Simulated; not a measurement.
# Phonons of TiO2 (Anatase, I4_1/amd) against volume, part 3 of 4

Aim: how do the optical modes of TiO2 (Anatase, I4_1/amd) move with volume?

DFT LDA, scalar-relativistic, plane waves, PAW; PAW set soft_1.

So far, mean high-frequency dielectric constant: step 4 (zone-centre response at rest) 6.67.

## 5. Relaxation of a member: 1.06 times the volume at rest

The cell is set to 1.06 times the volume at rest, and shape and atoms relax at that volume.

input.yaml

```yaml
crystal:
  lattice:
    - [-1.8937486465, 1.8937486465, 4.8876912054]
    - [1.8937486465, -1.8937486465, 4.8876912054]
    - [1.8937486465, 1.8937486465, -4.8876912054]
  atoms:
    - { symbol: O, position: [0.2048026296, 0.2048026296, 0.0] }
    - { symbol: O, position: [0.9548026296, 0.4548026296, 0.5] }
    - { symbol: O, position: [0.5451973704, 0.0451973704, 0.5] }
    - { symbol: O, position: [0.7951973704, 0.7951973704, 0.0] }
    - { symbol: Ti, position: [0.0, 0.0, 0.0] }
    - { symbol: Ti, position: [0.75, 0.25, 0.5] }
kpoints:
  mp_grid: { grid: [12, 12, 12] }
hamiltonian:
  xc: lda
  pseudopotentials: { kind: paw, paw: { folder: soft_1 }, xc_functional: pbe }
scf:
  occupations: { method: fixed }
output:
  forces: true
  stress: true
  eigenvalues: true
relax:
  adjacent_minimum: "off"
  f_tol: 0.001
  max_steps: 60
  cell: { stress_tol: 0.01, fix: [volume] }
```

On the command line:

```console
$ dft run input.yaml --threads 4 --pin off --max-ram 16384MiB --backend cpu --events-out ev --progress --plain --runs-dir out
```

Numbers of over 12 decimals in the logs are rounded to 6 here.

What it wrote:

```text
[...]
Crystal: 6 atoms, lattice volume = 70.115 Å³
Basis set: ecut = 420 eV, 1365 PW (Γ), FFT grids on a1+a3, a2+a3, a3
Bands: 30, of which v1, the nominal top of the filled ones, is band 24 counted from 1 (23 counted from 0)
Symmetry: 16 space group operations
[...]
k-points: 163 of 1728
[...]
cell:  # Å, volume = 70.1146 Å³
    - [-1.888960, 1.888960, 4.912505]
    - [1.888960, -1.888960, 4.912505]
    - [1.888960, 1.888960, -4.912505]
  atoms:
    - { symbol: O, position: [0.203551, 0.203551, 0] }
    - { symbol: O, position: [0.953551, 0.453551, 0.500000] }
    - { symbol: O, position: [0.546449, 0.046449, 0.500000] }
    - { symbol: O, position: [0.796449, 0.796449, 0] }
    - { symbol: Ti, position: [0, 0, 0] }
    - { symbol: Ti, position: [0.75, 0.250000, 0.500000] }
[key lines of the parts left out:]
SCF converged after 6 iterations
Free energy (F): -7130.353628 eV
Fermi energy:    6.456271 eV
P = ⅓ Tr σ = -10.4254 GPa (-104.254 kbar)
```

Elapsed: 26 s, on 4 threads of Intel Xeon Platinum 8375C at 2.90GHz (Ice Lake), shared host; peak memory 0.65 GiB.

Relaxation path:

| step | energy less that of the first step (eV) | largest force component (eV/Å) | pressure (GPa) | volume (Å³) |
| --- | --- | --- | --- | --- |
| 1 | 0.0000 | 0.0993 | -10.93 | 70.11 |
| 2 | -0.0016 | 0.0435 | -10.67 | 70.11 |
| 3 | -0.0021 | 0.0052 | -10.44 | 70.11 |
| 4 | -0.0021 | 0.0027 | -10.44 | 70.11 |
| 5 | -0.0021 | 0.0001 | -10.44 | 70.11 |
| 6* | -0.0022 | 0.0002 | -10.44 | 70.11 |
| 7 | -0.0022 | 0.0000 | -10.43 | 70.11 |
| 8* | -0.0022 | 0.0001 | -10.43 | 70.11 |

Relaxation steps marked * repeat the geometry before them on a plane-wave basis chosen anew for their cell, so energy and pressure can jump there.

The run keeps the 16 symmetry operations that it works with, so distortions that break them were not tested.

| conventional cell, symmetrised | before | after | change |
| --- | --- | --- | --- |
| a (Å) | 3.787 | 3.778 | -0.3 % |
| b (Å) | 3.787 | 3.778 | -0.3 % |
| c (Å) | 9.775 | 9.825 | +0.5 % |
| volume (Å³/atom) | 11.69 | 11.69 | +0.0 % |

The atoms that moved most (Å, as changes of fractional coordinates times the final cell):

| atom | dx | dy | dz | length |
| --- | --- | --- | --- | --- |
| O3 | 0.000 | 0.000 | 0.012 | 0.012 |
| O1 | 0.000 | 0.000 | -0.012 | 0.012 |
| O4 | 0.000 | 0.000 | 0.012 | 0.012 |
| O2 | 0.000 | 0.000 | -0.012 | 0.012 |

The relaxed structure:

```xyz
6
Lattice="-1.8890 1.8890 4.9125 1.8890 -1.8890 4.9125 1.8890 1.8890 -4.9125" Properties=species:S:1:pos:R:3 pbc="T T T"
O     0.0000    0.0000    1.9999
O     0.0000    1.8890    4.4561
O     0.0000    1.8890    0.4564
O     0.0000    0.0000    7.8251
Ti    0.0000    0.0000    0.0000
Ti    0.0000    1.8890    2.4563
```

This step gave:

| Property | Result |
| --- | --- |
| pressure | -10.43 GPa |
| gap on the k-mesh | 2.141 eV |
| volume per atom | 11.69 Å³ |

The largest force component left is 0.061 meV/Å, at a pressure of -10.43 GPa.

## 6. Zone-centre modes of the member: 1.06 times the volume at rest

The zone-centre modes follow for 1.06 times the volume at rest, with the response to a field.

input.yaml, the sections that differ from step 5:

```yaml
crystal:
  lattice:
    - [-1.8889597718, 1.8889597718, 4.9125050857]
    - [1.8889597718, -1.8889597718, 4.9125050857]
    - [1.8889597718, 1.8889597718, -4.9125050857]
  atoms:
    - { symbol: O, position: [0.2035512209, 0.2035512209, 0.0] }
    - { symbol: O, position: [0.9535512209, 0.4535512209, 0.5] }
    - { symbol: O, position: [0.5464487791, 0.0464487791, 0.5] }
    - { symbol: O, position: [0.7964487791, 0.7964487791, 0.0] }
    - { symbol: Ti, position: [0.0, 0.0, 0.0] }
    - { symbol: Ti, position: [0.75, 0.25, 0.5] }
output:
  eigenvalues: true
phonons:
  method: dfpt
  dielectric: true
  rigid_motions: translations
# kpoints, hamiltonian, scf: as in step 5
# relax: removed
```

What it wrote:

```text
[...]
Crystal: 6 atoms, lattice volume = 70.115 Å³
Basis set: ecut = 420 eV, 1365 PW (Γ), exchange–correlation on 80×80×80 points (8 copies of the dense FFT grid, shifted against one another)
Bands: 30, of which v1, the nominal top of the filled ones, is band 24 counted from 1 (23 counted from 0)
Symmetry: 16 space group operations
k-points: 868 of 1728 (irreducible under 1 space group operation, time reversal used)
[...]
SCF iter   1: F=—  HF=-7130.804043 eV  |F-HF|=—  |Δ(HF+E_count)|=         —  Δρ=5.12e-2  dr2=2.00e0  ethr=3.10e-3  ⟨swp⟩=3.5  Hψ=83579  notcnv=0  defer=1566
[...]
SCF iter  11: F=-7130.353630 eV  HF=-7130.353630 eV  |F-HF|=5.46e-12  |Δ(HF+E_count)|=  7.28e-12  Δρ=1.20e-7  dr2=9.65e-12  ethr=1.00e-12  ⟨swp⟩=11.6  Hψ=137277  notcnv=0
SCF 1 converged in 11 iterations: F = -7130.353630 eV  dr2 = 9.65e-12
[...]
Bands: 25, of which v1, the nominal top of the filled ones, is band 24 counted from 1 (23 counted from 0)
k-points: 159 of 1728
[...]
Eigensolver: Dense (159 Hₖ)
SCF iter   1: F=—  HF=-7130.342284 eV  |F-HF|=—  |Δ(HF+E_count)|=         —  Δρ=3.76e-4  dr2=2.28e-5  ethr=1.00e-1
[...]
SCF iter   5: F=-7130.342276 eV  HF=-7130.342276 eV  |F-HF|=4.63e-9  |Δ(HF+E_count)|=   1.53e-8  Δρ=3.38e-6  dr2=1.27e-8  ethr=2.15e-10
SCF 1 converged in 5 iterations: F = -7130.342276 eV  dr2 = 1.27e-8
[...]
SCF converged after 11 iterations
Free energy (F): -7130.353630 eV
[...]
Internal energy: -7130.353630 eV  (E = F + TS)
E sigma→0 (E₀):  -7130.353630 eV
Fermi energy:    6.456272 eV
[...]
--- Band table (eV; the first three rows and the last of 868) ---
  k-point 0: bands = [... 20 lower, 5.6783, 5.6854, 6.1039, 6.1039, 8.5968, 9.2489, 10.5863, 10.5863, ... 2 higher]
  k-point 1: bands = [... 20 lower, 5.5497, 5.7260, 5.7605, 6.1894, 8.9047, 9.2981, 10.2709, 10.3864, ... 2 higher]
  k-point 2: bands = [... 20 lower, 5.1655, 5.2583, 5.8510, 6.3222, 9.3414, 9.5278, 9.7878, 10.1791, ... 2 higher]
  k-point 867: bands = [... 20 lower, 5.2869, 5.2869, 6.4265, 6.4265, 8.9122, 8.9122, 10.2374, 10.2374, ... 2 higher]
[...]
ASR residual: 5.810e-5 → 0.000e0 eV/Å²; symmetrization residual: 2.478e-6 eV/Å²
  ASR residual per site (eV/Å²): 2.55e-5 2.55e-5 2.55e-5 2.55e-5 5.81e-5 5.81e-5
[...]
ε∞ (high-frequency dielectric tensor):
        6.891388    -0.000000     0.000000
       -0.000000     6.891388     0.000000
        0.000000     0.000000     6.414071
  ε⁰ (static dielectric tensor: ions relaxed, cell fixed):
       81.209399    -0.000000    -0.000000
       -0.000000    81.209399    -0.000000
       -0.000000    -0.000000    32.663899
  ε⁰ − ε∞ (ionic part):
       74.318011    -0.000000    -0.000000
       -0.000000    74.318011    -0.000000
       -0.000000    -0.000000    26.249827
[...]
Born effective charges Z* (e; rows j = field, columns β = displacement):
    site 0:
        -1.08773    0.00000   -0.00000
         0.00000   -5.37667    0.00000
         0.00000    0.00000   -2.88400
    site 1:
        -5.37667   -0.00000   -0.00000
        -0.00000   -1.08773    0.00000
        -0.00000    0.00000   -2.88400
    site 2:
        -1.08773    0.00000   -0.00000
         0.00000   -5.37667    0.00000
         0.00000   -0.00000   -2.88400
    site 3:
        -5.37667    0.00000   -0.00000
        -0.00000   -1.08773    0.00000
        -0.00000   -0.00000   -2.88400
    site 4:
         6.46440   -0.00000    0.00000
        -0.00000    6.46440   -0.00000
         0.00000   -0.00000    5.76800
    site 5:
         6.46440   -0.00000    0.00000
        -0.00000    6.46440   -0.00000
         0.00000    0.00000    5.76800
  Z* charge neutrality: 7.380e-3 e pre-enforcement
  solved inside a basis spanned on kpoints, on 12×12×12 k-points, its susceptibility summed on 12×12×16: ε∞ is read to err by 2.0e-2, Z* by 2.2e-2 e (field_mesh: kpoints solves on kpoints); Z* is corrected for what the basis lacks
  optical modes at Γ without the LO–TO term, one row a degenerate level:
      ω (cm⁻¹)  modes    IR ((D/Å)²/amu)
        111.45      2             0.0000
        183.44      2             0.0000
        209.72      2           197.2283
        304.57      1            80.0462
        353.42      1             0.0000
        376.26      2            56.9068
        472.77      1             0.0000
        499.07      1             0.0000
        520.33      1             0.0000
        592.47      2             0.0000
  optical modes at Γ + LO–TO along q̂ = [1.0000, 0.0000, 0.0000]:
      ω (cm⁻¹)  modes    IR ((D/Å)²/amu)
        111.45      2             0.0000
        183.44      2             0.0000
        209.72      1            98.6141
[...]
optical modes at Γ + LO–TO along q̂ = [0.0000, 1.0000, 0.0000]:
      ω (cm⁻¹)  modes    IR ((D/Å)²/amu)
[...]
592.47      2             0.0000
        793.71      1           126.2649
  optical modes at Γ + LO–TO along q̂ = [0.0000, 0.0000, 1.0000]:
      ω (cm⁻¹)  modes    IR ((D/Å)²/amu)
        111.45      2             0.0000
        183.44      2             0.0000
        209.72      2           197.2283
        353.42      1             0.0000
        376.26      2            56.9068
        472.77      1             0.0000
        499.07      1             0.0000
        520.33      1             0.0000
        592.47      2             0.0000
        687.31      1            80.0462
```

The job ended after 7 min (4 threads; peak memory 7.5 GiB; 27 min of CPU time).

Numbers from this step:

* sum-rule residual before enforcement: 5.81e-5 eV/Å²
* miss of the charge sum rule: 0.007380 e
* estimated error of the dielectric tensor: 0.02041
* estimated error of the Born charges: 0.02202 e
* highest optical mode at the zone centre (no LO-TO term): 592.5 cm⁻¹
* lowest optical zone-centre mode: 111.5 cm⁻¹
* mean high-frequency dielectric constant: 6.732
* largest Born charge (third of the trace): 6.232 e
* mean static dielectric constant: 65.03
* top of the zone-centre spectrum with the field: 793.7 cm⁻¹

Without the LO-TO term. Patterns of degenerate modes are one choice out of their space. The modes at Γ (shares of kinetic energy by element, %):

| mode | frequency (cm⁻¹) | symmetry | O % | Ti % |
| --- | --- | --- | --- | --- |
| 1 | 0.0 | acoustic | 40 | 60 |
| 2 | 0.0 | acoustic | 40 | 60 |
| 3 | 0.0 | acoustic | 40 | 60 |
| 4 | 111.5 | Eg | 1 | 99 |
| 5 | 111.5 | Eg | 1 | 99 |
| 6 | 183.4 | Eg | 99 | 1 |
| 7 | 183.4 | Eg | 99 | 1 |
| 8 | 209.7 | Eu | 60 | 40 |
| 9 | 209.7 | Eu | 60 | 40 |
| 10 | 304.6 | A2u | 60 | 40 |
| 11 | 353.4 | B1g | 6 | 94 |
| 12 | 376.3 | Eu | 100 | 0 |
| 13 | 376.3 | Eu | 100 | 0 |
| 14 | 472.8 | B1g | 94 | 6 |
| 15 | 499.1 | A1g | 100 | 0 |
| 16 | 520.3 | B2u | 100 | 0 |
| 17 | 592.5 | Eg | 100 | 0 |
| 18 | 592.5 | Eg | 100 | 0 |

Transverse modes. Lines of the infrared spectrum (strongest = 100):

| position (cm⁻¹) | label | relative intensity |
| --- | --- | --- |
| 111 | Eg | 0.0 |
| 183 | Eg | 0.0 |
| 210 | Eu | 100 |
| 305 | A2u | 41 |
| 353 | B1g | 0.0 |
| 376 | Eu | 29 |
| 473 | B1g | 0.0 |
| 499 | A1g | 0.0 |
| 520 | B2u | 0.0 |
| 592 | Eg | 0.0 |

Without the LO-TO term the lowest optical mode is real, 111 cm⁻¹, and the highest lies at 592.5 cm⁻¹.

## 7. A member of the series: 0.9 times the volume at rest

The cell is set to 0.9 times the volume at rest, and shape and atoms relax at that volume.

input.yaml, the sections that differ from step 6:

```yaml
crystal:
  lattice:
    - [-1.8419382173, 1.8419382173, 4.3866699286]
    - [1.8419382173, -1.8419382173, 4.3866699286]
    - [1.8419382173, 1.8419382173, -4.3866699286]
  atoms:
    - { symbol: O, position: [0.2174471596, 0.2174471596, 0.0] }
    - { symbol: O, position: [0.9674471596, 0.4674471596, 0.5] }
    - { symbol: O, position: [0.5325528404, 0.0325528404, 0.5] }
    - { symbol: O, position: [0.7825528404, 0.7825528404, 0.0] }
    - { symbol: Ti, position: [0.0, 0.0, 0.0] }
    - { symbol: Ti, position: [0.75, 0.25, 0.5] }
output:
  forces: true
  stress: true
  eigenvalues: true
relax:
  adjacent_minimum: "off"
  f_tol: 0.001
  max_steps: 60
  cell: { stress_tol: 0.01, fix: [volume] }
# kpoints, hamiltonian, scf: as in step 6
# phonons: removed
```

What it wrote:

```text
[...]
Crystal: 6 atoms, lattice volume = 59.531 Å³
Basis set: ecut = 420 eV, 1171 PW (Γ)
Bands: 30, of which v1, the nominal top of the filled ones, is band 24 counted from 1 (23 counted from 0)
Symmetry: 16 space group operations
[...]
k-points: 163 of 1728
[...]
- [-1.852450, 1.852450, 4.337026]
    - [1.852450, -1.852450, 4.337026]
    - [1.852450, 1.852450, -4.337026]
  atoms:
    - { symbol: O, position: [0.220394, 0.220394, 0] }
    - { symbol: O, position: [0.970394, 0.470394, 0.500000] }
    - { symbol: O, position: [0.529606, 0.029606, 0.5] }
    - { symbol: O, position: [0.779606, 0.779606, 0] }
    - { symbol: Ti, position: [-2.6466541710842275e-19, -2.646654171084227e-19, 0] }
    - { symbol: Ti, position: [0.75, 0.250000, 0.5] }
[key lines of the parts left out:]
SCF converged after 6 iterations
Free energy (F): -7130.054425 eV
Fermi energy:    8.927721 eV
P = ⅓ Tr σ = 21.9970 GPa (219.970 kbar)
```

The job ended after 28 s (4 threads; peak memory 0.62 GiB; 1.8 min of CPU time).

Step by step:

| step | energy less that of the first step (eV) | largest force component (eV/Å) | pressure (GPa) | volume (Å³) |
| --- | --- | --- | --- | --- |
| 1 | 0.0000 | 0.1729 | 24.28 | 59.53 |
| 2 | -0.0046 | 0.1036 | 23.60 | 59.53 |
| 3 | -0.0063 | 0.0977 | 21.74 | 59.53 |
| 4 | -0.0085 | 0.0663 | 21.78 | 59.53 |
| 5 | -0.0089 | 0.0022 | 22.06 | 59.53 |
| 6 | -0.0089 | 0.0002 | 22.04 | 59.53 |
| 7* | -0.0091 | 0.0003 | 22.05 | 59.53 |
| 8 | -0.0091 | 0.0003 | 22.00 | 59.53 |
| 9* | -0.0091 | 0.0003 | 22.00 | 59.53 |

Relaxation steps marked * repeat the geometry before them on a plane-wave basis chosen anew for their cell, so energy and pressure can jump there.

Forces are held to the 16 operations that the run works with; a distortion that breaks them can't arise in this run.

| conventional cell, symmetrised | before | after | change |
| --- | --- | --- | --- |
| a (Å) | 3.684 | 3.705 | +0.6 % |
| b (Å) | 3.684 | 3.705 | +0.6 % |
| c (Å) | 8.773 | 8.674 | -1.1 % |
| volume (Å³/atom) | 9.92 | 9.92 | +0.0 % |

The atoms that moved most (Å, as changes of fractional coordinates times the final cell):

| atom | dx | dy | dz | length |
| --- | --- | --- | --- | --- |
| O4 | 0.000 | 0.000 | -0.026 | 0.026 |
| O2 | 0.000 | 0.000 | 0.026 | 0.026 |
| O3 | 0.000 | 0.000 | -0.026 | 0.026 |
| O1 | 0.000 | 0.000 | 0.026 | 0.026 |

The relaxed structure:

```xyz
6
Lattice="-1.8525 1.8525 4.3370 1.8525 -1.8525 4.3370 1.8525 1.8525 -4.3370" Properties=species:S:1:pos:R:3 pbc="T T T"
O     0.0000    0.0000    1.9117
O     0.0000    1.8525    4.0802
O     0.0000    1.8525    0.2568
O     0.0000    0.0000    6.7623
Ti    0.0000    0.0000    0.0000
Ti    0.0000    1.8525    2.1685
```

Numbers from this step:

| Item | Value |
| --- | --- |
| pressure | 22.00 GPa |
| gap on the k-mesh | 1.804 eV |
| volume per atom | 9.922 Å³ |

The largest force component left is 0.29 meV/Å, at a pressure of 22.00 GPa.

(Part 3 of 4 ends here.)

[Logs are printed without paths, hosts, clocks, repeated set-up lines and the standing remarks that a program may print on its own settings, such as how far it seeks lower states.]

[Hosts, paths, dates, database ids (printed as entryN), source tags and the programs' standing remarks are cut or masked in the printed files.]
